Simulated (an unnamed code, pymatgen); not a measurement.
# An unknown phase: cell and symmetry from its lines

A single-phase powder gives the lines below with Cu Kα (mean) X-rays, λ = 1.54184 Å. It contains Ag, Cl and Mg. Its calculated density is 3.52 g/cm³.

The pattern is calculated, not measured: kinematic powder X-ray diffraction, neutral independent atoms without anomalous dispersion, Lorentz-polarisation factor of an unpolarised beam without monochromator (pymatgen; no thermal factor). Listed are lines of intensity 1 or more between 0° and 100°.

| 2θ (°) | I |
| --- | --- |
| 18.384 | 17.3 |
| 26.114 | 69.5 |
| 32.126 | 100.0 |
| 37.265 | 77.8 |
| 41.857 | 10.2 |
| 46.071 | 30.5 |
| 53.723 | 49.1 |
| 57.272 | 5.1 |
| 60.685 | 13.0 |
| 63.987 | 34.1 |
| 67.199 | 15.9 |
| 70.336 | 2.2 |
| 73.414 | 14.5 |
| 79.433 | 7.4 |
| 82.395 | 2.9 |
| 85.336 | 7.3 |
| 88.265 | 14.7 |
| 91.190 | 22.1 |
| 94.118 | 2.3 |
| 97.056 | 3.8 |

Find the lattice, the cell and the symmetry.

Take 1/d² = (2 sin θ/λ)² for each line. The values are whole multiples N of one number, 0.042939 Å⁻², so the metric is cubic with N = h² + k² + l².

| 2θ (°) | 1/d² (Å⁻²) | N | hkl | a = d√N (Å) |
| --- | --- | --- | --- | --- |
| 18.384 | 0.04294 | 1 | 100 | 4.8260 |
| 26.114 | 0.08588 | 2 | 110 | 4.8258 |
| 32.126 | 0.12882 | 3 | 111 | 4.8258 |
| 37.265 | 0.17176 | 4 | 200 | 4.8258 |
| 41.857 | 0.21469 | 5 | 210 | 4.8259 |
| 46.071 | 0.25763 | 6 | 211 | 4.8258 |
| 53.723 | 0.34351 | 8 | 220 | 4.8259 |
| 57.272 | 0.38645 | 9 | 221, 300 | 4.8259 |
| 60.685 | 0.42939 | 10 | 310 | 4.8258 |
| 63.987 | 0.47233 | 11 | 311 | 4.8259 |
| 67.199 | 0.51527 | 12 | 222 | 4.8258 |
| 70.336 | 0.55820 | 13 | 320 | 4.8259 |
| 73.414 | 0.60115 | 14 | 321 | 4.8258 |
| 79.433 | 0.68702 | 16 | 400 | 4.8259 |
| 82.395 | 0.72996 | 17 | 322, 410 | 4.8259 |
| 85.336 | 0.77289 | 18 | 411, 330 | 4.8259 |
| 88.265 | 0.81583 | 19 | 331 | 4.8259 |
| 91.190 | 0.85877 | 20 | 420 | 4.8259 |
| 94.118 | 0.90172 | 21 | 421 | 4.8259 |
| 97.056 | 0.94465 | 22 | 332 | 4.8259 |

Cell: a = 4.8259 Å; volume 112.4 Å³.

In the true structure no condition holds for general hkl: the lattice is primitive. The space group sets no further condition on zones or rows. Absences alone leave P23, Pm-3, P432, P-43m and Pm-3m; intensities must choose among them.

The cell's mass is ρV/1.6605 = 239 u, which 1 × MgAgCl3 (238.53 u each) matches.

Structure used (MgAgCl₃, Pm-3m (no. 221)):

| site | atom | x | y | z |
| --- | --- | --- | --- | --- |
| 1b | Ag | 1/2 | 1/2 | 1/2 |
| 3d | Cl | 0 | 0 | 1/2 |
| 1a | Mg | 0 | 0 | 0 |

A made-up structure: cell and coordinates come from a PBEsol relaxation of a made-up starting structure.

Run times and hardware (MgAgCl3), all on 4 threads of Intel Xeon Platinum 8559C (Emerald Rapids), shared host:

| program | run | level | atoms | k-mesh | cutoff | wall time |
| --- | --- | --- | --- | --- | --- | --- |
| pymatgen | X-ray powder pattern | – | – | – | – | 1.1 s |
| unnamed code | cell relaxation | PBEsol | 5 | 6×6×6 | 420 eV | 2.9 s |

[A formula made up here can match a known compound.]
